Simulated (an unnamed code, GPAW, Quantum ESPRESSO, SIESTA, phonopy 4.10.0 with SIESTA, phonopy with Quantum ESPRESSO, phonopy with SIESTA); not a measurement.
## SrNb (Pm-3m): modes at Γ in several programs: from forces to phonons, SIESTA PBEsol TZP (own cell)

phonopy 4.10.0 with SIESTA 5.4.2; DFT PBEsol, numerical atomic orbitals (TZP), PseudoDojo norm-conserving pseudopotentials converted to PSML.

The structure was built from a prototype and need not be the compound's stable phase.

Symmetry: Pm-3m, No. 221, cubic system. Conventional cell: a = 3.975 Å, b = 3.975 Å, c = 3.975 Å, α = 90.00°, β = 90.00°, γ = 90.00°. Nearest to Nb lie 8 Sr at 3.44 Å. Sr has 8 Nb at 3.44 Å nearest. Farther neighbours are not listed.

Numbers from this step:

```yaml
highest_optical_zone_centre_mode_no_lo_to_term: 170.2 cm⁻¹
lowest_optical_zone_centre_mode: 170.2 cm⁻¹
```

No LO-TO term; unit eigenvectors of the mass-weighted matrix. Modes at Γ, with each element's share of the kinetic energy:

```
mode  frequency (cm⁻¹)  symmetry  Nb %  Sr %
   1               0.0       T1u    51    49
   2               0.0       T1u    51    49
   3               0.0       T1u    51    49
   4             170.2       T1u    49    51
   5             170.2       T1u    49    51
   6             170.2       T1u    49    51
```

The highest optical mode goes from 161 cm⁻¹ in the first level to 170 cm⁻¹, in a cell 19.1 % larger.

What was run to get this?

The system, level and task follow from the heading and the kind of results. Meshes, cutoffs and thresholds can't be read from the results; these are the ones that the run used.

File phonons.py:

```python
import numpy as np
import phonopy

ph = phonopy.load('phonopy_disp.yaml', produce_fc=False, is_nac=False)
f = np.load('forces.npy')
ph.forces = f - f.mean(axis=1, keepdims=True)
ph.produce_force_constants()
ph.symmetrize_force_constants()
ph.run_qpoints([[0, 0, 0]])
print('THz', np.round(ph.qpoints.frequencies[0], 3))
ph.set_irreps([0, 0, 0], degeneracy_tolerance=0.05)
ph.show_irreps()
```

Command:

```bash
> python phonons.py
```

Cost of the run (SIESTA, forces on displaced supercells, PBEsol, SrNb, 2 atoms, k-mesh 12×12×12, basis TZP, supercell 1×1×1): 2.2 min of wall time on 4 threads of Arm Neoverse V1, shared host.

[Host names and launcher messages were left out of these logs when they were recorded.]

[Logs are printed without paths, hosts, clocks, repeated set-up lines and the standing remarks that a program may print on its own settings, such as how far it seeks lower states.]

[Hosts, paths, dates, database ids (printed as entryN), source tags and the programs' standing remarks are cut or masked in the printed files.]

[This study's Quantum ESPRESSO runs used version 7.5.]
